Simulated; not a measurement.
## C2, between Au atomic chains under bias

Wanted: I(V), the voltage drop and T(E, V).

Method: DFT PBE, plane waves, PAW; relaxation of a junction, electrodes held but for their tips, in the first sound run; inputs show where later runs differ.

### Step 1. The structure

The cell holds 34 atoms: 32 Au and 2 C. Its edges and angles: a = 6.000 Å, b = 6.000 Å, c = 97.278 Å, α = 90.0°, β = 90.0°, γ = 90.0°. Electrodes: Au atomic chain; the apex atoms were set 5.278 Å apart. Regions: lower lead, 16 atoms (16 Au); bridge, 2 atoms (2 C); upper lead, 16 atoms (16 Au). Vacuum lies along a, b and c.

### Step 2. Relaxing the junction

The bridge and the electrodes' tips relax, while 28 atoms stay at the lead's spacing, so that the ends still repeat as a lead. The cutoff is set under the files' recommended one to save time.

input.yaml

```yaml
crystal:
  lattice:
    - [6.0, 0.0, 0.0]
    - [0.0, 6.0, 0.0]
    - [0.0, 0.0, 97.278]
  atoms:
    - { symbol: Au, position: [0.5, 0.5, 0.0] }
    - { symbol: Au, position: [0.5, 0.5, 0.026727523] }
    - { symbol: Au, position: [0.5, 0.5, 0.053455046] }
    - { symbol: Au, position: [0.5, 0.5, 0.08018257] }
    - { symbol: Au, position: [0.5, 0.5, 0.106910093] }
    - { symbol: Au, position: [0.5, 0.5, 0.133637616] }
    - { symbol: Au, position: [0.5, 0.5, 0.160365139] }
    - { symbol: Au, position: [0.5, 0.5, 0.187092662] }
    - { symbol: Au, position: [0.5, 0.5, 0.213820185] }
    - { symbol: Au, position: [0.5, 0.5, 0.240547709] }
    - { symbol: Au, position: [0.5, 0.5, 0.267275232] }
    - { symbol: Au, position: [0.5, 0.5, 0.294002755] }
    - { symbol: Au, position: [0.5, 0.5, 0.320730278] }
    - { symbol: Au, position: [0.5, 0.5, 0.347457801] }
    - { symbol: Au, position: [0.5, 0.5, 0.374185325] }
    - { symbol: Au, position: [0.5, 0.5, 0.400912848] }
    - { symbol: C, position: [0.5, 0.5, 0.421616398] }
    - { symbol: C, position: [0.5, 0.5, 0.434466169] }
    - { symbol: Au, position: [0.5, 0.5, 0.45516972] }
    - { symbol: Au, position: [0.5, 0.5, 0.481897243] }
    - { symbol: Au, position: [0.5, 0.5, 0.508624766] }
    - { symbol: Au, position: [0.5, 0.5, 0.535352289] }
    - { symbol: Au, position: [0.5, 0.5, 0.562079812] }
    - { symbol: Au, position: [0.5, 0.5, 0.588807336] }
    - { symbol: Au, position: [0.5, 0.5, 0.615534859] }
    - { symbol: Au, position: [0.5, 0.5, 0.642262382] }
    - { symbol: Au, position: [0.5, 0.5, 0.668989905] }
    - { symbol: Au, position: [0.5, 0.5, 0.695717428] }
    - { symbol: Au, position: [0.5, 0.5, 0.722444952] }
    - { symbol: Au, position: [0.5, 0.5, 0.749172475] }
    - { symbol: Au, position: [0.5, 0.5, 0.775899998] }
    - { symbol: Au, position: [0.5, 0.5, 0.802627521] }
    - { symbol: Au, position: [0.5, 0.5, 0.829355044] }
    - { symbol: Au, position: [0.5, 0.5, 0.856082567] }
kpoints:
  mp_grid: { grid: [1, 1, 1] }
scf:
  occupations: { method: fermi_dirac, width: 0.1 }
hamiltonian:
  xc: pbe
relax:
  constraints:
    - { sites: [0, 1, 2, 3, 4, 5, 6, 7, 8, 9, 10, 11, 12, 13, 20, 21, 22, 23, 24, 25, 26, 27, 28, 29, 30, 31, 32, 33] }
  f_tol: 0.07
  max_steps: 30
basis:
  ecutwfc: "340 eV"
```

Command:

```console
$ dft run input.yaml --threads 8 --pin off --max-ram 16384MiB --backend cpu --events-out ev --progress --plain --runs-dir out
```

Numbers of over 12 decimals in the logs are rounded to 6 here.

The program printed:

```text
Warning: basis.ecutwfc = 340 eV is below the records' recommended 420 eV, and the density's cutoff is lower with it unless basis.ecutrho_ratio is high enough to keep the records' density cutoff: compare with a run at a higher cutoff
Engine: dft, aarch64-unknown-linux-gnu
Pseudopotentials: kind: paw
Pseudopotential: Au, paw, valence charge 19, recommended cutoff 420 eV (normal), Au.paw
Pseudopotential: C, paw, valence charge 4, recommended cutoff 420 eV (normal), C.paw
Functional definition: PBE
  parameter kappa = 0.804
  parameter beta = 0.066725
  exchange = pbe_x(kappa = kappa, mu = beta*pi^2/3)
  correlation = pbe_c(beta = beta)
Crystal: 34 atoms, lattice volume = 3502.008 Å³
Basis set: ecut = 340 eV, 49649 PW (Γ), exchange–correlation on 80×80×1200 points (8 copies of the dense FFT grid, shifted against one another)
Bands: 370, of which v1, the nominal top of the filled ones, is band 308 counted from 1 (307 counted from 0)
Symmetry: 16 space group operations
Space group: P4/mmm (ITA 123), of the structure as read, at distance tolerance 1.5e-4 Å
k-points: 1
Non-local potential: Au, projectors of the file, l = 0: 3, l = 1: 2, l = 2: 2, l = 3: 1
Non-local potential: C, projectors of the file, l = 0: 2, l = 1: 2, l = 2: 1
PAW form: soft (Blöchl's): semilocal exchange-correlation on the pseudo side does not see the compensation charge
PAW one-centre angular grid: Au, 590 points (default); XC on 64 Gauss nodes
PAW one-centre angular grid: C, 110 points (default); XC on 64 Gauss nodes
Initial density: superposition of atomic densities (neutral atoms: chi_scale 0, normalization atom), corrected by the library's trained network
Initial wavefunctions: pseudopotential atomic-orbital guess
Functional: x = pbe(κ = 0.804, μ = 0.219515), c = pbe(β = 0.066725)
SCF iter   1: F=—  HF=-421232.229165 eV  |F-HF|=—  |Δ(HF+E_count)|=         —  Δρ=2.52e-3  dr2=1.95e0  ethr=1.77e-3  ⟨swp⟩=7.0  Hψ=1555  notcnv=0  defer=3
preconditioner: auto → LDOS  [metal: Δε(μ)=0.043 eV  Ē_g=6.512 eV  σ=0.100 eV  W_gap=0.11  n_scr=454 (ndim 8)  ℏωp=11.9 eV  f_vac=0.651  D(μ)=46.01/eV (n_scr^D=238)  β→1.0]
SCF iter   2: F=—  HF=-421232.196939 eV  |F-HF|=—  |Δ(HF+E_count)|=   3.22e-2  Δρ=1.96e-3  dr2=7.88e-1  ethr=3.17e-4  ⟨swp⟩=2.0  Hψ=621  notcnv=0  defer=45
SCF iter   3: F=—  HF=-421232.177177 eV  |F-HF|=—  |Δ(HF+E_count)|=   1.98e-2  Δρ=9.26e-4  dr2=1.01e-1  ethr=1.28e-4  ⟨swp⟩=3.0  Hψ=504  notcnv=0  defer=45
SCF iter   4: F=—  HF=-421232.163668 eV  |F-HF|=—  |Δ(HF+E_count)|=   1.35e-2  Δρ=5.45e-4  dr2=2.78e-2  ethr=1.64e-5  ⟨swp⟩=2.0  Hψ=505  notcnv=0  defer=45
SCF iter   5: F=—  HF=-421232.160832 eV  |F-HF|=—  |Δ(HF+E_count)|=   2.84e-3  Δρ=3.48e-4  dr2=1.46e-2  ethr=4.51e-6  ⟨swp⟩=2.0  Hψ=550  notcnv=0  defer=39
SCF iter   6: F=—  HF=-421232.160505 eV  |F-HF|=—  |Δ(HF+E_count)|=   3.27e-4  Δρ=1.95e-4  dr2=3.21e-3  ethr=2.37e-6  ⟨swp⟩=2.0  Hψ=341  notcnv=0  defer=39
SCF iter   7: F=—  HF=-421232.160341 eV  |F-HF|=—  |Δ(HF+E_count)|=   1.64e-4  Δρ=9.71e-5  dr2=1.05e-3  ethr=5.21e-7  ⟨swp⟩=2.0  Hψ=504  notcnv=0  defer=39
SCF iter   8: F=—  HF=-421232.160259 eV  |F-HF|=—  |Δ(HF+E_count)|=   8.23e-5  Δρ=5.90e-5  dr2=3.96e-4  ethr=1.71e-7  ⟨swp⟩=2.0  Hψ=503  notcnv=0  defer=39
SCF iter   9: F=—  HF=-421232.160247 eV  |F-HF|=—  |Δ(HF+E_count)|=   1.22e-5  Δρ=3.24e-5  dr2=1.23e-4  ethr=6.42e-8  ⟨swp⟩=2.0  Hψ=503  notcnv=0  defer=39
SCF iter  10: F=-421232.160231 eV  HF=-421232.160259 eV  |F-HF|=2.82e-5  |Δ(HF+E_count)|=   1.21e-5  Δρ=1.68e-5  dr2=3.63e-5  ethr=1.62e-8  ⟨swp⟩=2.0  Hψ=1060  notcnv=0
smearing: bands 307 to 308 share 2.692 electrons (they would hold 2.000 with every lower band full and every higher one empty; bands counted from 0; each is filled to between 0.6730 and 0.6730 of a full level; at each k-point the levels lie within 6.6e-11 eV, against a smearing width of 0.1000 eV). The entropy term TS of this state is 1.5788 eV
SCF 1 converged in 10 iterations: F = -421232.160231 eV  dr2 = 3.63e-5
  greatest PAW one-centre occupation: 1.001 electrons in one spin orbital (limit 2), on the Au atom at site 18 (counted from 0), in its partial waves of l = 0
relax step   1: F+E_penalty+E_count = -421232.16023077 eV  Δ(F+E_penalty+E_count) = +0.000e0 eV  max|allowed force component| = 2.264e0 eV/Å  Δτ_max = 0.0000 Å  (10 SCF iters, dr2 threshold 1.00e-4 eV, accepted)
Initial density: handed on by an earlier stage of this run
Initial wavefunctions: those handed on with the density
iter 1 solved again at ethr=2.93e-3 eV; its pass at ethr=3.10e-3 eV (dr2=1.80e1 eV) is discarded
SCF iter   1: F=—  HF=-421232.405884 eV  |F-HF|=—  |Δ(HF+E_count)|=         —  Δρ=4.08e-3  dr2=1.69e1  ethr=2.93e-3  ⟨swp⟩=1.0  Hψ=1088  notcnv=0  defer=47
preconditioner: auto → LDOS  [metal: Δε(μ)=0.016 eV  Ē_g=6.462 eV  σ=0.100 eV  W_gap=0.04  n_scr=454 (ndim 8)  ℏωp=11.9 eV  f_vac=0.651  D(μ)=42.94/eV (n_scr^D=198)  β→1.0]
SCF iter   2: F=—  HF=-421232.315702 eV  |F-HF|=—  |Δ(HF+E_count)|=   9.02e-2  Δρ=9.11e-4  dr2=2.50e-1  ethr=2.75e-3  ⟨swp⟩=1.0  Hψ=323  notcnv=0  defer=47
SCF iter   3: F=—  HF=-421232.335869 eV  |F-HF|=—  |Δ(HF+E_count)|=   2.02e-2  Δρ=6.10e-4  dr2=1.91e-2  ethr=4.05e-5  ⟨swp⟩=2.0  Hψ=600  notcnv=0  defer=47
SCF iter   4: F=—  HF=-421232.331874 eV  |F-HF|=—  |Δ(HF+E_count)|=   3.99e-3  Δρ=2.64e-4  dr2=1.06e-2  ethr=3.10e-6  ⟨swp⟩=2.0  Hψ=705  notcnv=0  defer=47
SCF iter   5: F=—  HF=-421232.332294 eV  |F-HF|=—  |Δ(HF+E_count)|=   4.20e-4  Δρ=1.98e-4  dr2=3.36e-3  ethr=1.72e-6  ⟨swp⟩=3.0  Hψ=504  notcnv=0  defer=47
SCF iter   6: F=—  HF=-421232.332044 eV  |F-HF|=—  |Δ(HF+E_count)|=   2.51e-4  Δρ=9.23e-5  dr2=8.26e-4  ethr=5.46e-7  ⟨swp⟩=2.0  Hψ=602  notcnv=0  defer=47
SCF iter   7: F=—  HF=-421232.332099 eV  |F-HF|=—  |Δ(HF+E_count)|=   5.57e-5  Δρ=6.31e-5  dr2=4.20e-4  ethr=1.34e-7  ⟨swp⟩=2.0  Hψ=503  notcnv=0  defer=47
SCF iter   8: F=—  HF=-421232.332060 eV  |F-HF|=—  |Δ(HF+E_count)|=   3.98e-5  Δρ=3.84e-5  dr2=1.81e-4  ethr=6.83e-8  ⟨swp⟩=2.0  Hψ=503  notcnv=0  defer=47
SCF iter   9: F=-421232.332018 eV  HF=-421232.332036 eV  |F-HF|=1.82e-5  |Δ(HF+E_count)|=   2.32e-5  Δρ=2.08e-5  dr2=4.71e-5  ethr=1.62e-8  ⟨swp⟩=3.0  Hψ=1135  notcnv=0
smearing: bands 307 to 308 share 2.711 electrons (they would hold 2.000 with every lower band full and every higher one empty; bands counted from 0; each is filled to between 0.6777 and 0.6777 of a full level; at each k-point the levels lie within 6.2e-11 eV, against a smearing width of 0.1000 eV). The entropy term TS of this state is 1.5765 eV
SCF 2 converged in 9 iterations: F = -421232.332018 eV  dr2 = 4.71e-5
  greatest PAW one-centre occupation: 1.001 electrons in one spin orbital (limit 2), on the Au atom at site 15 (counted from 0), in its partial waves of l = 0
relax step   2: F+E_penalty+E_count = -421232.33201817 eV  Δ(F+E_penalty+E_count) = -1.718e-1 eV  max|allowed force component| = 7.798e-1 eV/Å  Δτ_max = 0.0734 Å  (9 SCF iters, dr2 threshold 1.00e-4 eV, accepted)
SCF iter   1: F=—  HF=-421232.355476 eV  |F-HF|=—  |Δ(HF+E_count)|=         —  Δρ=1.59e-3  dr2=3.08e0  ethr=1.56e-3  ⟨swp⟩=4.0  Hψ=573  notcnv=0  defer=40
preconditioner: auto → LDOS  [metal: Δε(μ)=0.044 eV  Ē_g=6.532 eV  σ=0.100 eV  W_gap=0.11  n_scr=454 (ndim 8)  ℏωp=11.9 eV  f_vac=0.651  D(μ)=45.16/eV (n_scr^D=230)  β→1.0]
SCF iter   2: F=—  HF=-421232.338924 eV  |F-HF|=—  |Δ(HF+E_count)|=   1.66e-2  Δρ=3.55e-4  dr2=2.46e-2  ethr=5.01e-4  ⟨swp⟩=1.0  Hψ=426  notcnv=0  defer=43
SCF iter   3: F=—  HF=-421232.344067 eV  |F-HF|=—  |Δ(HF+E_count)|=   5.14e-3  Δρ=2.23e-4  dr2=5.49e-3  ethr=4.00e-6  ⟨swp⟩=2.0  Hψ=602  notcnv=0  defer=43
SCF iter   4: F=—  HF=-421232.343212 eV  |F-HF|=—  |Δ(HF+E_count)|=   8.55e-4  Δρ=1.27e-4  dr2=1.71e-3  ethr=8.91e-7  ⟨swp⟩=2.0  Hψ=602  notcnv=0  defer=43
SCF iter   5: F=—  HF=-421232.343398 eV  |F-HF|=—  |Δ(HF+E_count)|=   1.86e-4  Δρ=5.82e-5  dr2=3.53e-4  ethr=2.78e-7  ⟨swp⟩=2.0  Hψ=505  notcnv=0  defer=43
SCF iter   6: F=—  HF=-421232.343375 eV  |F-HF|=—  |Δ(HF+E_count)|=   2.25e-5  Δρ=3.27e-5  dr2=1.65e-4  ethr=5.73e-8  ⟨swp⟩=2.0  Hψ=505  notcnv=0  defer=43
SCF iter   7: F=—  HF=-421232.343404 eV  |F-HF|=—  |Δ(HF+E_count)|=   2.91e-5  Δρ=2.01e-5  dr2=4.57e-5  ethr=2.68e-8  ⟨swp⟩=2.0  Hψ=504  notcnv=0  defer=43
SCF iter   8: F=-421232.343382 eV  HF=-421232.343396 eV  |F-HF|=1.38e-5  |Δ(HF+E_count)|=   8.23e-6  Δρ=1.37e-5  dr2=2.09e-5  ethr=6.17e-9  ⟨swp⟩=4.0  Hψ=1013  notcnv=0
smearing: bands 307 to 308 share 2.723 electrons (they would hold 2.000 with every lower band full and every higher one empty; bands counted from 0; each is filled to between 0.6807 and 0.6807 of a full level; at each k-point the levels lie within 3.8e-11 eV, against a smearing width of 0.1000 eV). The entropy term TS of this state is 1.5752 eV
SCF 3 converged in 8 iterations: F = -421232.343382 eV  dr2 = 2.09e-5
relax step   3: F+E_penalty+E_count = -421232.34338237 eV  Δ(F+E_penalty+E_count) = -1.136e-2 eV  max|allowed force component| = 6.882e-2 eV/Å  Δτ_max = 0.0223 Å  (8 SCF iters, dr2 threshold 3.80e-5 eV, accepted)
iter 1 solved again at ethr=3.39e-9 eV; its pass at ethr=3.10e-3 eV (dr2=2.09e-5 eV) is discarded
SCF iter   1: F=—  HF=-421232.343655 eV  |F-HF|=—  |Δ(HF+E_count)|=         —  Δρ=1.37e-5  dr2=2.09e-5  ethr=3.39e-9  ⟨swp⟩=1.0  Hψ=860  notcnv=0  defer=42
preconditioner: auto → LDOS  [metal: Δε(μ)=0.050 eV  Ē_g=6.533 eV  σ=0.100 eV  W_gap=0.12  n_scr=454 (ndim 8)  ℏωp=11.9 eV  f_vac=0.651  D(μ)=46.06/eV (n_scr^D=238)  β→1.0]
SCF iter   2: F=—  HF=-421232.343400 eV  |F-HF|=—  |Δ(HF+E_count)|=   2.55e-4  Δρ=1.15e-5  dr2=1.33e-5  ethr=3.39e-9  ⟨swp⟩=3.0  Hψ=505  notcnv=0  defer=42
SCF iter   3: F=—  HF=-421232.343400 eV  |F-HF|=—  |Δ(HF+E_count)|=   9.42e-8  Δρ=1.03e-5  dr2=1.11e-5  ethr=2.16e-9  ⟨swp⟩=2.0  Hψ=570  notcnv=0  defer=42
SCF iter   4: F=—  HF=-421232.343399 eV  |F-HF|=—  |Δ(HF+E_count)|=   1.18e-6  Δρ=3.35e-6  dr2=1.62e-6  ethr=1.80e-9  ⟨swp⟩=2.0  Hψ=505  notcnv=0  defer=42
SCF iter   5: F=—  HF=-421232.343399 eV  |F-HF|=—  |Δ(HF+E_count)|=   1.01e-7  Δρ=1.94e-6  dr2=4.64e-7  ethr=2.63e-10  ⟨swp⟩=2.0  Hψ=505  notcnv=0  defer=42
SCF iter   6: F=-421232.343399 eV  HF=-421232.343399 eV  |F-HF|=7.92e-9  |Δ(HF+E_count)|=   2.50e-9  Δρ=6.04e-7  dr2=4.44e-8  ethr=1.62e-11  ⟨swp⟩=3.0  Hψ=1284  notcnv=0
smearing: bands 307 to 308 share 2.722 electrons (they would hold 2.000 with every lower band full and every higher one empty; bands counted from 0; each is filled to between 0.6805 and 0.6805 of a full level; at each k-point the levels lie within 1.8e-12 eV, against a smearing width of 0.1000 eV). The entropy term TS of this state is 1.5753 eV
SCF 4 converged in 6 iterations: F = -421232.343399 eV  dr2 = 4.44e-8
relax step   4: F+E_penalty+E_count = -421232.34339874 eV  Δ(F+E_penalty+E_count) = -1.638e-5 eV  max|allowed force component| = 7.026e-2 eV/Å  Δτ_max = 0.0000 Å  (6 SCF iters, accepted)
SCF iter   1: F=—  HF=-421232.344381 eV  |F-HF|=—  |Δ(HF+E_count)|=         —  Δρ=8.52e-5  dr2=5.54e-3  ethr=9.60e-5  ⟨swp⟩=1.0  Hψ=434  notcnv=0  defer=42
preconditioner: auto → LDOS  [metal: Δε(μ)=0.050 eV  Ē_g=6.533 eV  σ=0.100 eV  W_gap=0.12  n_scr=454 (ndim 8)  ℏωp=11.9 eV  f_vac=0.651  D(μ)=46.11/eV (n_scr^D=238)  β→1.0]
SCF iter   2: F=—  HF=-421232.344286 eV  |F-HF|=—  |Δ(HF+E_count)|=   9.54e-5  Δρ=3.91e-5  dr2=8.45e-5  ethr=8.99e-7  ⟨swp⟩=1.0  Hψ=426  notcnv=0  defer=43
SCF iter   3: F=—  HF=-421232.343645 eV  |F-HF|=—  |Δ(HF+E_count)|=   6.41e-4  Δρ=3.42e-5  dr2=1.25e-4  ethr=1.37e-8  ⟨swp⟩=3.0  Hψ=701  notcnv=0  defer=43
SCF iter   4: F=—  HF=-421232.343627 eV  |F-HF|=—  |Δ(HF+E_count)|=   1.75e-5  Δρ=1.80e-5  dr2=2.32e-5  ethr=1.37e-8  ⟨swp⟩=2.0  Hψ=602  notcnv=0  defer=43
SCF iter   5: F=—  HF=-421232.343629 eV  |F-HF|=—  |Δ(HF+E_count)|=   1.45e-6  Δρ=1.18e-5  dr2=1.13e-5  ethr=3.76e-9  ⟨swp⟩=2.0  Hψ=505  notcnv=0  defer=43
SCF iter   6: F=—  HF=-421232.343628 eV  |F-HF|=—  |Δ(HF+E_count)|=   6.91e-7  Δρ=6.64e-6  dr2=8.72e-6  ethr=1.84e-9  ⟨swp⟩=3.0  Hψ=603  notcnv=0  defer=43
SCF iter   7: F=—  HF=-421232.343628 eV  |F-HF|=—  |Δ(HF+E_count)|=   6.03e-7  Δρ=2.92e-6  dr2=1.48e-6  ethr=1.42e-9  ⟨swp⟩=2.0  Hψ=503  notcnv=0  defer=43
SCF iter   8: F=—  HF=-421232.343627 eV  |F-HF|=—  |Δ(HF+E_count)|=   8.99e-8  Δρ=1.54e-6  dr2=4.05e-7  ethr=2.40e-10  ⟨swp⟩=2.0  Hψ=503  notcnv=0  defer=43
SCF iter   9: F=-421232.343627 eV  HF=-421232.343627 eV  |F-HF|=1.84e-8  |Δ(HF+E_count)|=   1.29e-8  Δρ=6.74e-7  dr2=6.59e-8  ethr=1.62e-11  ⟨swp⟩=3.0  Hψ=1189  notcnv=0
smearing: bands 307 to 308 share 2.719 electrons (they would hold 2.000 with every lower band full and every higher one empty; bands counted from 0; each is filled to between 0.6797 and 0.6797 of a full level; at each k-point the levels lie within 8.2e-12 eV, against a smearing width of 0.1000 eV). The entropy term TS of this state is 1.5755 eV
SCF 5 converged in 9 iterations: F = -421232.343627 eV  dr2 = 6.59e-8
relax step   5: F+E_penalty+E_count = -421232.34362747 eV  Δ(F+E_penalty+E_count) = -2.287e-4 eV  max|allowed force component| = 2.982e-3 eV/Å  Δτ_max = 0.0030 Å  (9 SCF iters, accepted)
SCF converged after 9 iterations
Free energy (F): -421232.343627 eV
Harris-Foulkes:  -421232.343627 eV  (|F-HF|=1.84e-8)
Internal energy: -421230.768101 eV  (E = F + TS)
E sigma→0 (E₀):  -421231.555864 eV
Entropy (-TS):   -1.575527 eV (-46.339 meV/atom)
Fermi energy:    -2.432368 eV
--- Per-component energies (eV) ---
  E_band       = -19133.935664
  E_kinetic    = 19539.562391
  E_local      = -341509.719988  (includes V_loc(G=0)·N_el)
  E_nonlocal   = 2446.732098
  E_hartree    = 160427.982032
  E_xc         = -7317.830041
  E_vxc        = -8814.804323  (∫ρ·V_xc dr)
  E_paw        = -310845.223580  (= ΣΔE_a)
  E_vpaw       = -11651.778815  (= ΣTr[D̂ρ^β])
  E_aug_tail   = 0.118646  (compensation charges beyond the density's cutoff)
  E_ewald      = 56027.610341
  E_smearing   = -1.575527  (= −TS)
  E_closure    = 0.000000  (closes the sum)
  Σ components = -421232.343627   (vs F -421232.343627, Δ=0.00e0)
--- Forces (eV/Å), atoms counted from 1 ---
  atom   1  Au    -0.00000000    -0.00000000     0.46327700
  atom   2  Au    -0.00000000    -0.00000000    -0.41350461
  atom   3  Au    -0.00000000     0.00000000     0.10629208
  atom   4  Au    -0.00000000    -0.00000000    -0.01241660
  atom   5  Au    -0.00000000    -0.00000000    -0.01896521
  atom   6  Au    -0.00000000     0.00000000     0.02834876
  atom   7  Au     0.00000000    -0.00000000    -0.03199507
  atom   8  Au     0.00000000     0.00000000     0.02298947
  atom   9  Au     0.00000000     0.00000000    -0.00535343
  atom  10  Au     0.00000000     0.00000000    -0.01376699
  atom  11  Au     0.00000000    -0.00000000     0.03803137
  atom  12  Au     0.00000000     0.00000000    -0.07848163
  atom  13  Au     0.00000000     0.00000000     0.11242593
  atom  14  Au    -0.00000000     0.00000000     0.11029365
  atom  15  Au    -0.00000000    -0.00000000     0.00131115
  atom  16  Au     0.00000000    -0.00000000    -0.00030325
  atom  17  C     -0.00000000     0.00000000    -0.00298182
  atom  18  C     -0.00000000     0.00000000     0.00298182
  atom  19  Au     0.00000000    -0.00000000     0.00030325
  atom  20  Au    -0.00000000    -0.00000000    -0.00131115
  atom  21  Au    -0.00000000     0.00000000    -0.11029365
  atom  22  Au     0.00000000     0.00000000    -0.11242593
  atom  23  Au     0.00000000     0.00000000     0.07848163
  atom  24  Au     0.00000000    -0.00000000    -0.03803137
  atom  25  Au     0.00000000     0.00000000     0.01376699
  atom  26  Au     0.00000000     0.00000000     0.00535343
  atom  27  Au     0.00000000     0.00000000    -0.02298947
  atom  28  Au     0.00000000    -0.00000000     0.03199507
  atom  29  Au    -0.00000000     0.00000000    -0.02834876
  atom  30  Au    -0.00000000    -0.00000000     0.01896521
  atom  31  Au    -0.00000000    -0.00000000     0.01241660
  atom  32  Au    -0.00000000     0.00000000    -0.10629208
  atom  33  Au    -0.00000000    -0.00000000     0.41350461
  atom  34  Au    -0.00000000    -0.00000000    -0.46327700
  max |Σ_I F_I| component: 6.90e-22 eV/Å
--- Relaxed structure (5 steps of the walk, 5 accepted, 0 SCFs on fresh bases) ---
  F+E_penalty+E_count = -421232.34362747 eV   max|allowed force component| = 2.982e-3 eV/Å
  atoms:
    - { symbol: Au, position: [0.5, 0.5, 2.0588236859838425e-10] }
    - { symbol: Au, position: [0.5, 0.5, 0.026728] }
    - { symbol: Au, position: [0.5, 0.5, 0.053455] }
    - { symbol: Au, position: [0.5, 0.5, 0.080183] }
    - { symbol: Au, position: [0.5, 0.5, 0.106910] }
    - { symbol: Au, position: [0.5, 0.5, 0.133638] }
    - { symbol: Au, position: [0.5, 0.5, 0.160365] }
    - { symbol: Au, position: [0.5, 0.5, 0.187093] }
    - { symbol: Au, position: [0.5, 0.5, 0.213820] }
    - { symbol: Au, position: [0.5, 0.5, 0.240548] }
    - { symbol: Au, position: [0.5, 0.5, 0.267275] }
    - { symbol: Au, position: [0.5, 0.5, 0.294003] }
    - { symbol: Au, position: [0.5, 0.5, 0.320730] }
    - { symbol: Au, position: [0.5, 0.5, 0.347458] }
    - { symbol: Au, position: [0.5, 0.5, 0.374813] }
    - { symbol: Au, position: [0.5, 0.5, 0.401866] }
    - { symbol: C, position: [0.5, 0.5, 0.421541] }
    - { symbol: C, position: [0.5, 0.5, 0.434542] }
    - { symbol: Au, position: [0.5, 0.5, 0.454216] }
    - { symbol: Au, position: [0.5, 0.5, 0.481269] }
    - { symbol: Au, position: [0.5, 0.5, 0.508625] }
    - { symbol: Au, position: [0.5, 0.5, 0.535352] }
    - { symbol: Au, position: [0.5, 0.5, 0.562080] }
    - { symbol: Au, position: [0.5, 0.5, 0.588807] }
    - { symbol: Au, position: [0.5, 0.5, 0.615535] }
    - { symbol: Au, position: [0.5, 0.5, 0.642262] }
    - { symbol: Au, position: [0.5, 0.5, 0.668990] }
    - { symbol: Au, position: [0.5, 0.5, 0.695717] }
    - { symbol: Au, position: [0.5, 0.5, 0.722445] }
    - { symbol: Au, position: [0.5, 0.5, 0.749172] }
    - { symbol: Au, position: [0.5, 0.5, 0.775900] }
    - { symbol: Au, position: [0.5, 0.5, 0.802628] }
    - { symbol: Au, position: [0.5, 0.5, 0.829355] }
    - { symbol: Au, position: [0.5, 0.5, 0.856083] }
```

It took 99 s on 8 threads of Arm Neoverse N1, shared host; peak memory 2.9 GiB.

Step by step:

| step | energy less that of the first step (eV) | largest force component (eV/Å) |
| --- | --- | --- |
| 1 | 0.0000 | 2.2642 |
| 2 | -0.1718 | 0.7798 |
| 3 | -0.1832 | 0.0688 |
| 4 | -0.1832 | 0.0703 |
| 5 | -0.1834 | 0.0030 |

Forces are held to the 16 operations that the run works with; a distortion that breaks them can't arise in this run.

The atoms that moved most (Å):

| atom | dx | dy | dz | length |
| --- | --- | --- | --- | --- |
| Au19 | 0.000 | 0.000 | -0.093 | 0.093 |
| Au16 | 0.000 | 0.000 | 0.093 | 0.093 |
| Au20 | 0.000 | 0.000 | -0.061 | 0.061 |
| Au15 | 0.000 | 0.000 | 0.061 | 0.061 |
| C18 | 0.000 | 0.000 | 0.007 | 0.007 |
| C17 | 0.000 | 0.000 | -0.007 | 0.007 |

Numbers from this step:

```yaml
energy_at_zero_smearing: -421231.5559 eV
```

The largest force component on a free atom ends at 0.003 eV/Å, under the limit of 0.07. The apex atoms end 5.09 Å apart, and their nearest bridge atoms lie at 1.91 Å (Au–C) and 1.91 Å (Au–C).

[end of part 1 of 2]

[Logs are printed without paths, hosts, clocks, repeated set-up lines and the standing remarks that a program may print on its own settings, such as how far it seeks lower states.]

[Hosts, paths, dates, database ids (printed as entryN), source tags and the programs' standing remarks are cut or masked in the printed files.]
